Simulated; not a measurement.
# In2Se2 monolayer in a perpendicular field, part 3 of 3

What dipole does a perpendicular field induce in the In2Se2 monolayer, and does the gap follow? A positive field points along +c.

Plane-wave DFT, PBEsol-D3(BJ), built-in PAW (the session's first sound run).

So far, gap along the path (eV): step 3 (atoms held, field 0) 1.84; step 4 (field 0.1 V/Å) 1.84; step 5 (field -0.1 V/Å) 1.84; step 6 (field 0.5 V/Å) 1.83; step 7 (field -0.3 V/Å) 1.84.

## Step 9: With spin-orbit coupling

This step: plane-wave DFT, PBE, fully relativistic PAW with spin-orbit coupling.

Heavy atoms split their bands by spin-orbit coupling, so this run uses fully relativistic files and two-component states.

Input file input.yaml:

```yaml
crystal:
  lattice:
    - [3.9502403591, 0.0, 0.0]
    - [-1.9751201795, 3.421008502, 0.0]
    - [0.0, 0.0, 23.3548576354]
  atoms:
    - { symbol: Se, position: [0.3333333333, 0.6666666667, 0.3853588037] }
    - { symbol: In, position: [0.0, 0.0, 0.4410555377] }
    - { symbol: In, position: [0.0, 0.0, 0.5589444623] }
    - { symbol: Se, position: [0.3333333333, 0.6666666667, 0.6146411963] }
kpoints:
  mp_grid: { grid: [12, 12, 1] }
  band_path: { path: [[0, 0, 0], [0.12, 0, 0]], npoints: 24 }
hamiltonian:
  xc: pbe
  pseudopotentials: { kind: paw_fr }
magnetization:
  noncollinear: true
  spin_orbit: true
scf:
  occupations: { method: fermi_dirac, width: 0.05 }
  convergence: { dr2_threshold: 1.0e-09 }
efield:
  axis: 3
  dipole_correction: true
  ramp_position: 0.97
  ramp_width: 0.06
  amplitude: 0
output:
  write_potential: true
  write_density: true
  volumetric_format: npy
```

Started as:

```console
dft run input.yaml --threads 4 --pin off --max-ram 6144MiB --backend cpu --events-out ev --progress --plain --runs-dir out
```

Numbers of over 12 decimals in the logs are rounded to 6 here.

Log:

```text
[...]
non-collinear run that drives no moment, with spin-orbit: no starting moment large enough to seed its density (crystal.atoms[].spin), no starting occupations that ask for one, no magnetisation constraint and no magnetic field, so the semilocal B_xc is pinned to zero
Crystal: 4 atoms, lattice volume = 315.613 Å³
Basis set: ecut = 420 eV, 6247 PW (Γ)
Bands: 70, of which v1, the nominal top of the filled ones, is band 58 counted from 1 (57 counted from 0)
Symmetry: 6 space group operations + 6 with time reversal
k-points: 19 of 144 (time reversal used)
Projection manifold: j_resolved (fully-relativistic pseudo-atomic orbitals)
[...]
SCF iter   1: F=—  HF=-22140.481613 eV  |F-HF|=—  |Δ(HF+E_count)|=         —  Δρ=1.84e-2  dr2=1.92e0  dr2_m=0.00e0 (ungated)  ethr=3.10e-3  |M|=0.00e0 ∫|m|=0.00e0 μB  |m|>n=0.0e0 m-floor=0.0e0 τ_xc=0.0e0  β_m=0.30  p=0.000 e·Å  D=2.17e-14 V/Å  ΔV_dip=-0.00 eV  dr2_dipole=3.07e-6  V_vac-E_F(+/−)=5.57/5.57 eV  ⟨swp⟩=9.9  Hψ=7456  notcnv=0  defer=19
[...]
spin=Noncollinear: Resta preconditioning applied to the charge; magnetization (m_x, m_y, m_z) channels mix plain (no charge-response kernel on spin).
SCF iter   2: F=—  HF=-22140.091551 eV  |F-HF|=—  |Δ(HF+E_count)|=   3.90e-1  Δρ=1.12e-2  dr2=4.47e-1  dr2_m=0.00e0 (ungated)  ethr=3.10e-3  |M|=0.00e0 ∫|m|=0.00e0 μB  |m|>n=0.0e0 m-floor=0.0e0 τ_xc=0.0e0  β_m=0.41  p=0.001 e·Å  D=3.14e-4 V/Å  ΔV_dip=-0.01 eV  dr2_dipole=7.32e-6  V_vac-E_F(+/−)=5.57/5.58 eV  ⟨swp⟩=2.6  Hψ=1708  notcnv=0  defer=133
[...]
SCF iter  12: F=-22140.023555 eV  HF=-22140.023555 eV  |F-HF|=1.27e-10  |Δ(HF+E_count)|=  3.02e-10  Δρ=2.09e-7  dr2=3.83e-10  dr2_m=0.00e0 (ungated)  ethr=1.72e-12  |M|=0.00e0 ∫|m|=0.00e0 μB  |m|>n=0.0e0 m-floor=0.0e0 τ_xc=0.0e0  p=0.000 e·Å  D=1.58e-7 V/Å  ΔV_dip=-0.00 eV  dr2_dipole=2.46e-14  V_vac-E_F(+/−)=4.97/4.97 eV  ⟨swp⟩=12.2  Hψ=5054  notcnv=0
SCF 1 converged in 12 iterations: F = -22140.023555 eV  dr2 = 3.83e-10
[...]
SCF converged after 12 iterations
Magnetization: |M| = 0.0000 μB,  M = (+0.0000, +0.0000, +0.0000) μB
Absolute magnetization: 0.0000 μB (∫|m|)
  site 0: m = (+0.0000, +0.0000, +0.0000) μB, |m| = 0.0000 μB  (R = 1.08 Å)
  site 1: m = (+0.0000, +0.0000, +0.0000) μB, |m| = 0.0000 μB  (R = 1.08 Å)
  site 2: m = (+0.0000, +0.0000, +0.0000) μB, |m| = 0.0000 μB  (R = 1.08 Å)
  site 3: m = (+0.0000, +0.0000, +0.0000) μB, |m| = 0.0000 μB  (R = 1.08 Å)
Free energy (F): -22140.023555 eV
[...]
Internal energy: -22140.023555 eV  (E = F + TS)
E sigma→0 (E₀):  -22140.023555 eV
Fermi energy:    -0.368029 eV
Dipole field:    D = -0.000000 V/Å  (p = -0.000000 e·Å, saw-weighted, corrected)
Work function:   Φ+ = 4.9720 eV   Φ− = 4.9720 eV
[...]
--- Band table (eV; the first three rows and the last of 19) ---
  k-point 0: bands = [... 54 lower, -1.5098, -1.5098, -1.4139, -1.4139, 0.4882, 0.4882, 1.6910, 1.6910, ... 8 higher]
  k-point 1: bands = [... 54 lower, -1.7181, -1.7181, -1.3968, -1.3968, 0.8694, 0.8694, 2.0973, 2.0973, ... 8 higher]
  k-point 2: bands = [... 54 lower, -1.9636, -1.9636, -1.3908, -1.3908, 1.4258, 1.4258, 2.2854, 2.2854, ... 8 higher]
  k-point 18: bands = [... 54 lower, -2.7175, -2.6617, -2.5358, -2.4431, 1.1328, 1.1576, 1.8751, 2.0068, ... 8 higher]
```

Elapsed: 75 s, on 4 threads of Arm Neoverse V2, shared host; peak memory 2.2 GiB.

Numbers from this step:

```yaml
gap_on_the_k_mesh: 1.873 eV
dipole_along_the_normal: -1.72e-8 e·Å
gap_along_the_path: 1.879 eV
smallest_direct_gap_along_the_path: 1.902 eV
ionisation_energy_upper_face: 5.995 eV
electron_affinity_upper_face: 4.116 eV
gap_the_smaller_of_path_and_mesh: 1.873 eV
```

Electronic bands along the path, in eV, zero at the Fermi level of the run, which the smearing sets inside the gap:

```csv
point,band 55,band 56,band 57,band 58,band 59,band 60,band 61,band 62
Γ,-1.14,-1.14,-1.05,-1.05,0.86,0.86,2.06,2.06
halfway,-1.28,-1.28,-1.03,-1.03,1.08,1.08,2.29,2.29
end,-1.46,-1.46,-1.02,-1.02,1.50,1.50,2.72,2.72
```

The gap is 1.87 eV, with the valence edge 6.00 eV and the conduction edge 4.12 eV under the upper vacuum level.

## Step 10: Spin splitting near the zone centre, field 0

This step: plane-wave DFT, PBE, fully relativistic PAW with spin-orbit coupling; spin splitting near the zone centre.

Levels that meet at the zone centre are followed outwards; a split that grows in proportion to k gives the Rashba parameter as ΔE/2k.

This step gave:

```
largest split over 2k that stays linear in k : 0 eV Å
```

Groups of levels that meet at the zone centre and whose split, tested at two k, grows in proportion to k or stays under 1 meV; groups that fail this test are left out. Spin splitting, by row:

```csv
level at the first point (eV from the Fermi level),states,split at k = 0.028 1/A (eV),split over 2k (eV Å)
-1.525,2,0,0
-1.516,2,0,0
-1.218,2,0,0
-1.142,2,0,0
-1.046,2,0,0
0.8562,2,0,0
2.059,2,0,0
```

## Step 11: With spin-orbit coupling, field 0.3 V/Å

This step: plane-wave DFT, PBE, fully relativistic PAW with spin-orbit coupling.

The same in a field along the normal.

input.yaml: that of step 9 with these lines changed.

```diff
@@ -27,3 +27,3 @@
   ramp_width: 0.06
-  amplitude: 0
+  amplitude: 0.3
 output:
```

Log:

```text
[...]
Crystal: 4 atoms, lattice volume = 315.613 Å³
Basis set: ecut = 420 eV, 6247 PW (Γ)
Bands: 70, of which v1, the nominal top of the filled ones, is band 58 counted from 1 (57 counted from 0)
Symmetry: 6 space group operations + 6 with time reversal
k-points: 19 of 144 (time reversal used)
[...]
k-point 1: bands = [... 54 lower, -1.7105, -1.6814, -1.4075, -1.3949, 0.8587, 0.8640, 2.0903, 2.0973, ... 8 higher]
  k-point 2: bands = [... 54 lower, -1.9507, -1.9361, -1.3995, -1.3904, 1.4156, 1.4191, 2.2789, 2.2794, ... 8 higher]
  k-point 18: bands = [... 54 lower, -2.7128, -2.6562, -2.5400, -2.4475, 1.1273, 1.1522, 1.8700, 2.0016, ... 8 higher]
[key lines of the parts left out:]
SCF converged after 12 iterations
Magnetization: |M| = 0.0000 μB,  M = (+0.0000, +0.0000, +0.0000) μB
Free energy (F): -22140.047921 eV
Fermi energy:    -0.373606 eV
Dipole field:    D = 0.093156 V/Å  (p = 0.162481 e·Å, saw-weighted, corrected)
```

Elapsed: 79 s, on 4 threads; peak memory 2.2 GiB.

This step gave:

| Property | Result |
| --- | --- |
| gap on the k-mesh | 1.868 eV |
| dipole along the normal | 0.1625 e·Å |
| gap along the path | 1.871 eV |
| smallest direct gap along the path | 1.900 eV |
| gap, the smaller of path and mesh | 1.868 eV |

The dipole is 0.162 e·Å, and the gap 1.868 eV.

## Step 12: Spin splitting near the zone centre, field 0.3 V/Å

This step: plane-wave DFT, PBE, fully relativistic PAW with spin-orbit coupling; spin splitting near the zone centre.

This step gave:

```
largest split over 2k that stays linear in k : 0.5154 eV Å
```

## Step 13: Varying the input

This step: plane-wave DFT, PBEsol-D3(BJ), built-in PAW.

An input spoilt on purpose, to show how the run answers: it repeats the earlier run at 0.1 V/Å with efield.ramp_width from 0.06 to 0.9, and scf.max_iter set to 100.

input.yaml, the sections that differ from step 11:

```yaml
kpoints:
  mp_grid: { grid: [12, 12, 1] }
  band_path:
    path: [[0, 0, 0], [0.5, 0, 0], [0.33333333, 0.33333333, 0], [0, 0, 0]]
    npoints: 16
hamiltonian:
  xc: pbesol
  dispersion: d3bj
scf:
  occupations: { method: fermi_dirac, width: 0.05 }
  convergence: { dr2_threshold: 1.0e-10 }
  max_iter: 100
efield:
  axis: 3
  dipole_correction: true
  ramp_position: 0.97
  ramp_width: 0.9
  amplitude: 0.1
# crystal, output: as in step 11
# magnetization: removed
```

Log:

```text
Engine: dft, aarch64-unknown-linux-gnu
Pseudopotentials: kind: paw
Pseudopotential: Se, paw, valence charge 16, recommended cutoff 420 eV (normal), Se.paw
Pseudopotential: In, paw, valence charge 13, recommended cutoff 420 eV (normal), In.paw
Functional definition: PBEsol
  exchange = pbesol_x
  correlation = pbesol_c
Crystal: 4 atoms, lattice volume = 315.613 Å³
Basis set: ecut = 420 eV, 6247 PW (Γ)
Bands: 35, of which v1, the nominal top of the filled ones, is band 29 counted from 1 (28 counted from 0)
Symmetry: 6 space group operations
k-points: 19 of 144 (time reversal used)
Non-local potential: Se, projectors of the file, l = 0: 2, l = 1: 2, l = 2: 3, l = 3: 1
Non-local potential: In, projectors of the file, l = 0: 2, l = 1: 2, l = 2: 2, l = 3: 2
PAW form: soft (Blöchl's): semilocal exchange-correlation on the pseudo side does not see the compensation charge
PAW frozen core: Se, regenerated for the run's functional, and the local potential with it (the file was generated under x = pbe(κ = 0.804, μ = 0.219515), c = pbe(β = 0.066725))
PAW frozen core: In, regenerated for the run's functional, and the local potential with it (the file was generated under x = pbe(κ = 0.804, μ = 0.219515), c = pbe(β = 0.066725))
PAW one-centre angular grid: Se, 590 points (default); XC on 64 Gauss nodes
PAW one-centre angular grid: In, 590 points (default); XC on 64 Gauss nodes
Initial density: superposition of atomic densities (neutral atoms: chi_scale 0, normalization atom, screened)
Initial wavefunctions: pseudopotential atomic-orbital guess
Functional: x = pbesol(κ = 0.804, μ = 0.123457), c = pbesol(β = 0.046)
Error: efield: ion 0 (Se) at fractional coordinate 0.3854 along the field axis lies inside the sawtooth ramp with 2 of the planes that the density is read on at each end, [0.9575, 0.8825] — the ramp must sit in vacuum (an ion there feels the fictitious reversed slope); set or move the ramp (efield.ramp_position / ramp_width) or move the geometry
```

The job ended after 0.3 s (4 threads; peak memory 0.34 GiB).

The input was rejected at the start.

The program's message: “Error: efield: ion 0 (Se) at fractional coordinate 0.3854 along the field axis lies inside the sawtooth ramp with 2 of the planes that the density is read on at each end, [0.9575, 0.8825] — the ramp m …”

The fault put into the input: a ramp so wide that it reaches the atoms.

## Step 14: A changed input

Another changed input: it repeats the earlier run at 0.1 V/Å with scf.lower_state_search to full, crystal.symmetry to detect: false and accuracy to low.

input.yaml: that of step 13 with these lines changed.

```diff
@@ -10,2 +10,3 @@
     - { symbol: Se, position: [0.3333333333, 0.6666666667, 0.6146411963] }
+  symmetry: { detect: false }
 kpoints:
@@ -21,3 +22,3 @@
   convergence: { dr2_threshold: 1.0e-10 }
-  max_iter: 100
+  lower_state_search: full
 efield:
@@ -26,3 +27,3 @@
   ramp_position: 0.97
-  ramp_width: 0.9
+  ramp_width: 0.06
   amplitude: 0.1
@@ -32 +33,2 @@
   volumetric_format: npy
+accuracy: low
```

Log:

```text
the run goes by scf.lower_state_search full: where its kind and settings allow, a search for a lower-energy state can add stability tests and further SCF calculations, which can take many times as long as the SCF (see the manual's entry of the key); standard usually adds fewer, off none
[...]
Crystal: 4 atoms, lattice volume = 315.613 Å³
Basis set: ecut = 420 eV, 6247 PW (Γ)
Bands: 35, of which v1, the nominal top of the filled ones, is band 29 counted from 1 (28 counted from 0)
Symmetry: 1 space group operations
k-points: 74 of 144 (time reversal used)
[...]
SCF iter  12: F=-21901.944335 eV  HF=-21901.944335 eV  |F-HF|=9.09e-11  |Δ(HF+E_count)|=  2.33e-10  Δρ=1.02e-7  dr2=2.89e-11  ethr=1.00e-12  p=0.054 e·Å  D=3.10e-2 V/Å  ΔV_dip=-0.72 eV  dr2_dipole=5.66e-13  V_vac-E_F(+/−)=5.73/4.33 eV  ⟨swp⟩=11.2  Hψ=8924  notcnv=0
SCF 1 converged in 12 iterations: F = -21901.944335 eV  dr2 = 2.89e-11
[...]
SCF converged after 12 iterations
Free energy (F): -21901.944335 eV
[...]
Internal energy: -21901.944335 eV  (E = F + TS)
E sigma→0 (E₀):  -21901.944335 eV
Fermi energy:    -0.482875 eV
Dipole field:    D = 0.031024 V/Å  (p = 0.054112 e·Å, saw-weighted, corrected)
Work function:   not extracted (applied field tilts the vacuum); planar V_es + V_field profile in the machine report
[...]
--- Band table (eV; the first three rows and the last of 74) ---
  k-point 0: bands = [... 25 lower, -1.8031, -1.7167, -1.7167, -1.5699, 0.3559, 1.5316, 3.7994, 3.7994, ... 2 higher]
  k-point 1: bands = [... 25 lower, -2.1575, -1.8972, -1.8005, -1.5194, 0.7469, 1.9482, 3.3513, 3.8715, ... 2 higher]
  k-point 2: bands = [... 25 lower, -2.8662, -2.1361, -2.0143, -1.4880, 1.3126, 2.1645, 3.1450, 3.9377, ... 2 higher]
  k-point 73: bands = [... 25 lower, -3.0500, -2.9314, -2.7345, -2.4475, 0.8615, 0.9974, 2.7348, 3.0961, ... 2 higher]
```

It took 1.7 min on 4 threads; peak memory 1.1 GiB.

```csv
quantity,this run,earlier run,difference
dipole along the normal (e·Å),0.05411,0.05411,9.8e-8
gap along the path (eV),1.840,1.840,0
smallest direct gap along the path (eV),1.926,1.926,0
gap on the k-mesh (eV),1.844,1.844,-1.6e-7
```

Nothing in the table moves by 0.01 in its unit (for the dipole 0.5 % and 5e-5 e·Å).

The change did no harm here.

## Step 15: Results

```json
{"gap without field": "1.84 eV", "ionisation energy, upper face": "6.06 eV", "electron affinity, upper face": "4.22 eV", "equivalent conductor thickness, atoms held": "7.25 Å", "largest split over 2k that stays linear in k at 0 V/Å": "0 eV Å", "largest split over 2k that stays linear in k at 0.3 V/Å": "0.515 eV Å"}
```

What this shows: The induced dipole equals that of a perfect conductor 7.25 Å thick, while the outer atoms lie 5.35 Å apart; an out-of-plane ε follows only once a thickness t is chosen, by 1 − 1/ε = 7.25 Å / t. The gap stays within 0.01 eV of 1.84 eV over the fields run, up to 0.5 V/Å in size. Semilocal functionals give gaps that are too small, and excitons are not included. The field series itself is without spin-orbit coupling. With this functional, D3(BJ) tends to leave the relaxed cell short of measured lattice constants, by some per cent.

[Logs are printed without paths, hosts, clocks, repeated set-up lines and the standing remarks that a program may print on its own settings, such as how far it seeks lower states.]

[Hosts, paths, dates, database ids (printed as entryN), source tags and the programs' standing remarks are cut or masked in the printed files.]

[Maps of the electrostatic potential energy from the program leave out the sawtooth potential of an applied field or a dipole correction, so their vacuum need not be flat; planar profiles and work functions include it.]
